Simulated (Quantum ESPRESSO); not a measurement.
# 1T-ZrSSe, 1 layer: a series in the field along the normal, part 2 of 4

What law, if any, do the results for 1T-ZrSSe, 1 layer follow against the field along the normal?

Quantum ESPRESSO 7.5; plane-wave DFT, PBE, GBRV ultrasoft pseudopotentials.

So far. Step 2 (Variable-cell relaxation of the reference):  The last row is no step: it is a fresh SCF in the final cell with a new plane-wave basis, +0 meV from the row before.

### Step 3. SCF with pw.x, 0 V/Å

The self-consistent run of this member.

Level of this step: plane-wave DFT, PBE, GBRV ultrasoft pseudopotentials (Quantum ESPRESSO 7.5).

The input, m0.scf.in:

```
&control
  prefix = 'm0.scf'
  outdir = './out'
  pseudo_dir = './pseudo'
  calculation = 'scf'
  tprnfor = .true.
  tefield = .true.
  dipfield = .true.
/
&system
  ibrav = 0
  nat = 3
  ntyp = 3
  ecutwfc = 40
  ecutrho = 200
  occupations = 'smearing'
  smearing = 'fd'
  degauss = 0.002
  edir = 3
  emaxpos = 0.97
  eopreg = 0.04
  eamp = 0.0
  nbnd = 18
/
&electrons
  conv_thr = 1e-09
  mixing_beta = 0.4
  electron_maxstep = 120
  mixing_mode = 'plain'
/
ATOMIC_SPECIES
  Se  78.9710  se_pbe_v1.uspp.F.UPF
  Zr  91.2240  zr_pbe_v1.uspp.F.UPF
  S   32.0600  s_pbe_v1.4.uspp.F.UPF
CELL_PARAMETERS angstrom
  3.70096212600000 0.00000000000000 0.00000000000000
  -1.85048106300000 3.20512722000000 0.00000000000000
  0.00000000000000 0.00000000000000 20.30225778000000
ATOMIC_POSITIONS crystal
  Se  0.666666666700 0.333333333300 0.424920278400
  Zr  0.000000000000 0.000000000000 0.506104437700
  S   0.333333333300 0.666666666700 0.575060904200
K_POINTS automatic
  12 12 1 0 0 0
```

Started as:

```console
$ OMP_NUM_THREADS=1 mpirun -n 4 pw.x -nk 4 -in m0.scf.in > m0.scf.out
```

Log:

```text
[banner, memory and clock lines left out]
Program PWSCF v.7.5 starts
[citation notice left out]

[...]
bravais-lattice index     =            0
     lattice parameter (alat)  =       6.9938  a.u.
     unit-cell volume          =    1625.1777 (a.u.)^3
     number of atoms/cell      =            3
     number of atomic types    =            3
     number of electrons       =        24.00
     number of Kohn-Sham states=           18
     kinetic-energy cutoff     =      40.0000  Ry
     charge density cutoff     =     200.0000  Ry
     scf convergence threshold =      1.0E-09
     mixing beta               =       0.4000
     number of iterations used =            8  plain     mixing
     Exchange-correlation=  SLA  PW   PBX  PBC
                           (   1   4   3   4   0   0   0)

[...]
PseudoPot. # 1 for Se read from file:
     ./pseudo/se_pbe_v1.uspp.F.UPF
     Pseudo is Ultrasoft + core correction, Zval =  6.0
     Generated by new atomic code, or converted to UPF format
     Using radial grid of  877 points,  6 beta functions with:
                l(1) =   0
                l(2) =   0
                l(3) =   1
                l(4) =   1
                l(5) =   2
                l(6) =   2
     Q(r) pseudized with  8 coefficients,  rinner =    1.300   1.300   1.300
                                                       1.300   1.300

     PseudoPot. # 2 for Zr read from file:
     ./pseudo/zr_pbe_v1.uspp.F.UPF
     Pseudo is Ultrasoft + core correction, Zval = 12.0
     Generated by new atomic code, or converted to UPF format
     Using radial grid of  887 points,  6 beta functions with:
                l(1) =   0
                l(2) =   0
                l(3) =   1
                l(4) =   1
                l(5) =   2
                l(6) =   2
     Q(r) pseudized with  6 coefficients,  rinner =    1.200   1.200   1.200
                                                       1.200   1.200

     PseudoPot. # 3 for S  read from file:
     ./pseudo/s_pbe_v1.4.uspp.F.UPF
     Pseudo is Ultrasoft + core correction, Zval =  6.0
     Generated by new atomic code, or converted to UPF format
     Using radial grid of  907 points,  6 beta functions with:
                l(1) =   0
                l(2) =   0
                l(3) =   1
                l(4) =   1
                l(5) =   2
                l(6) =   2
     Q(r) pseudized with  8 coefficients,  rinner =    1.300   1.300   1.300
                                                       1.300   1.300

     atomic species   valence    mass     pseudopotential
     Se                6.00    78.97100     Se( 1.00)
     Zr               12.00    91.22400     Zr( 1.00)
     S                 6.00    32.06000     S ( 1.00)

     No symmetry found

[...]
number of k points=    74  Fermi-Dirac smearing, width (Ry)=  0.0020
[...]
Dense  grid:    77681 G-vectors     FFT dimensions: (  32,  32, 180)

     Smooth grid:    55565 G-vectors     FFT dimensions: (  30,  30, 160)

     Initial potential from superposition of free atoms

     starting charge      23.9977, renormalised to      24.0000

     negative rho (up, down):  6.118E-02 0.000E+00

     Adding external electric field

     Computed dipole along edir(3) :
        Dipole                0.0001 Ry au,          0.0004 Debye
        Dipole field          0.0000 Ry au,

        Potential amp.       -0.0001 Ry
        Total length         36.8311 bohr

     Starting wfcs are   21 randomized atomic wfcs

     per-process dynamical memory:    88.1 Mb

     Self-consistent Calculation

     iteration #  1     ecut=    40.00 Ry     beta= 0.40
     Davidson diagonalization with overlap
     ethr =  1.00E-02,  avg # of iterations =  3.7

     Threshold (ethr) on eigenvalues was too large:
     Diagonalizing with lowered threshold

     Davidson diagonalization with overlap
     ethr =  6.42E-04,  avg # of iterations =  1.6

     negative rho (up, down):  6.200E-02 0.000E+00

     Adding external electric field

     Computed dipole along edir(3) :
        Dipole               -0.0260 Ry au,         -0.0660 Debye
        Dipole field         -0.0002 Ry au,

        Potential amp.        0.0148 Ry
        Total length         36.8311 bohr

     total energy              =    -167.14891954 Ry
     estimated scf accuracy    <       0.15941007 Ry

     iteration #  2     ecut=    40.00 Ry     beta= 0.40
[...]
negative rho (up, down):  6.256E-02 0.000E+00

[...]
Dipole                0.0416 Ry au,          0.1057 Debye
[...]
total energy              =    -167.16599301 Ry
     estimated scf accuracy    <       0.03417058 Ry

     iteration #  3     ecut=    40.00 Ry     beta= 0.40
[...]
negative rho (up, down):  6.302E-02 0.000E+00

[...]
Dipole               -0.0335 Ry au,         -0.0852 Debye
[...]
total energy              =    -167.17288385 Ry
     estimated scf accuracy    <       0.01508812 Ry

     iteration #  4     ecut=    40.00 Ry     beta= 0.40
[...]
negative rho (up, down):  6.316E-02 0.000E+00

[...]
Dipole                0.0237 Ry au,          0.0603 Debye
[...]
total energy              =    -167.17404583 Ry
     estimated scf accuracy    <       0.00566960 Ry

     iteration #  5     ecut=    40.00 Ry     beta= 0.40
[...]
negative rho (up, down):  6.359E-02 0.000E+00

[...]
Dipole                0.0005 Ry au,          0.0013 Debye
[...]
total energy              =    -167.17485321 Ry
     estimated scf accuracy    <       0.00206670 Ry

     iteration #  6     ecut=    40.00 Ry     beta= 0.40
[...]
negative rho (up, down):  6.360E-02 0.000E+00

[...]
Dipole                0.0030 Ry au,          0.0077 Debye
[...]
total energy              =    -167.17502580 Ry
     estimated scf accuracy    <       0.00004423 Ry

     iteration #  7     ecut=    40.00 Ry     beta= 0.40
[...]
negative rho (up, down):  6.359E-02 0.000E+00

[...]
Dipole                0.0042 Ry au,          0.0108 Debye
[...]
total energy              =    -167.17504818 Ry
     estimated scf accuracy    <       0.00000300 Ry

     iteration #  8     ecut=    40.00 Ry     beta= 0.40
[...]
negative rho (up, down):  6.359E-02 0.000E+00

[...]
Dipole                0.0038 Ry au,          0.0096 Debye
[...]
total energy              =    -167.17504957 Ry
     estimated scf accuracy    <       0.00000075 Ry

     iteration #  9     ecut=    40.00 Ry     beta= 0.40
[...]
negative rho (up, down):  6.359E-02 0.000E+00

[...]
Dipole                0.0037 Ry au,          0.0093 Debye
[...]
total energy              =    -167.17504964 Ry
     estimated scf accuracy    <       0.00000005 Ry

     iteration # 10     ecut=    40.00 Ry     beta= 0.40
[...]
negative rho (up, down):  6.359E-02 0.000E+00

[...]
Dipole                0.0037 Ry au,          0.0094 Debye
[...]
total energy              =    -167.17504969 Ry
     estimated scf accuracy    <       0.00000001 Ry

     iteration # 11     ecut=    40.00 Ry     beta= 0.40
[...]
negative rho (up, down):  6.359E-02 0.000E+00

[...]
Dipole                0.0038 Ry au,          0.0097 Debye
[...]
End of self-consistent calculation

          k = 0.0000 0.0000 0.0000 (  6911 PWs)   bands (ev):

   -51.1407 -29.1972 -29.0660 -29.0660 -14.7502 -13.7409  -5.9830  -4.7057
    -4.7057  -3.0749  -1.8395  -1.8395  -0.5980  -0.5980   0.1463   2.8792
     2.8792   2.9511

          k = 0.0000 0.0962 0.0000 (  6889 PWs)   bands (ev):

   -51.1396 -29.1937 -29.0822 -29.0695 -14.6829 -13.7425  -5.8949  -4.8796
    -4.6707  -2.9223  -2.3722  -2.0798  -0.5222  -0.3209   0.2854   2.4697
     2.8297   3.1774

[...]
the Fermi energy is    -1.5366 ev

!    total energy              =    -167.17504970 Ry
     estimated scf accuracy    <          4.1E-10 Ry
     smearing contrib. (-TS)   =      -0.00000002 Ry
     internal energy E=F+TS    =    -167.17504968 Ry

     The total energy is F=E-TS. E is the sum of the following terms:
     one-electron contribution =    -711.58961803 Ry
     hartree contribution      =     356.01489025 Ry
     xc contribution           =     -55.94739430 Ry
     ewald contribution        =     244.34707229 Ry
     electric field correction =       0.00000011 Ry

     convergence has been achieved in  11 iterations

     negative rho (up, down):  6.359E-02 0.000E+00

     Forces acting on atoms (cartesian axes, Ry/au):

     atom    1 type  1   force =    -0.00000007   -0.00000016   -0.00325242
     atom    2 type  2   force =     0.00000012    0.00000030    0.00024203
     atom    3 type  3   force =    -0.00000005   -0.00000014    0.00301038

     Total force =     0.004438     Total SCF correction =     0.000093

[...]
```

Elapsed: 46 s, on 4 MPI ranks of Intel Xeon Platinum 8375C at 2.90GHz (Ice Lake), shared host; peak memory 0.54 GiB.

This step gave:

| Item | Value |
| --- | --- |
| free energy | -2274.5324 eV |
| Fermi energy | -1.537 eV |
| dipole along the normal | 0.002019 e·Å |
| valence top, on the run's zero | -1.840 eV |
| conduction bottom, on the run's zero | -1.214 eV |
| gap by band count | 0.6251 eV |

### Step 4. Electrostatic potential, 0 V/Å

plot_num = 11 writes the bare and Hartree potential, from which vacuum levels or, in a crystal, the mean potential are read.

The input, m0.pot.in:

```
&inputpp
  prefix = 'm0.scf'
  outdir = './out'
  filplot = 'm0.pot.dat'
  plot_num = 11
/
```

Started as:

```console
$ OMP_NUM_THREADS=1 mpirun -n 4 pp.x -in m0.pot.in > m0.pot.out
```

Log:

```text
[banner, memory and clock lines left out]
Program POST-PROC v.7.5 starts

          URL

     ./out/m0.scf.save/

     IMPORTANT: XC functional enforced from input :
     Exchange-correlation= PBE
                           (   1   4   3   4   0   0   0)
     Any further DFT definition will be discarded
     Please, verify this is what you really want

     negative rho (up, down):  6.359E-02 0.000E+00

     Adding external electric field

     Computed dipole along edir(3) :
        Dipole                0.0038 Ry au,          0.0097 Debye
        Dipole field          0.0000 Ry au,

        Potential amp.       -0.0022 Ry
        Total length         36.8311 bohr

     Calling punch_plot, plot_num =  11

     Adding external electric field

     Computed dipole along edir(3) :
        Dipole                0.0038 Ry au,          0.0097 Debye
        Dipole field          0.0000 Ry au,

        Potential amp.       -0.0022 Ry
        Total length         36.8311 bohr

     Writing data to file  m0.pot.dat
     Message from routine chdens:
     namelist plot not found or invalid, exiting
```

Wall time 1.5 s (4 MPI ranks); peak memory 0.1 GiB; 5.5 s of CPU time.

Read from the output:

```
slope of the potential above                                          : 1.20e-5 eV/Å
upper vacuum line continued to the top atoms, over the valence top    : 5.767 eV
slope of the potential below                                          : -1.46e-5 eV/Å
lower vacuum line continued to the bottom atoms, over the valence top : 5.798 eV
vacuum level at the upper face over the valence top of the mesh       : 5.767 eV
vacuum level at the lower face over the valence top of the mesh       : 5.798 eV
```

Electrostatic potential energy of an electron, with the sawtooth; zero at the highest filled level of the SCF mesh. The potential energy, planar mean by z:

```csv
z (Å),"potential energy, planar mean (eV)"
0.0,5.79
0.5,5.80
1.0,5.80
1.5,5.80
2.0,5.80
2.5,5.80
3.0,5.80
3.5,5.80
4.0,5.80
4.5,5.80
5.0,5.80
5.5,5.79
6.0,5.78
6.5,5.73
7.0,5.48
7.5,4.32
8.0,-0.794
8.5,-10.6
9.0,-8.37
9.5,-4.98
10.0,-16.2
10.5,-17.6
11.0,-7.20
11.5,-9.32
12.0,-5.35
12.5,2.87
13.0,5.17
13.5,5.65
14.0,5.74
14.5,5.76
15.0,5.77
15.5,5.77
16.0,5.77
16.5,5.77
17.0,5.77
17.5,5.77
18.0,5.77
18.5,5.77
19.0,5.77
19.5,5.77
20.0,5.78
```

[end of part 2 of 4]

[Logs are printed without paths, hosts, clocks, repeated set-up lines and the standing remarks that a program may print on its own settings, such as how far it seeks lower states.]

[Hosts, paths, dates, database ids (printed as entryN), source tags and the programs' standing remarks are cut or masked in the printed files.]

[Maps of the electrostatic potential energy from the unnamed code leave out the sawtooth potential of an applied field or a dipole correction, so their vacuum need not be flat; planar profiles and work functions include it.]
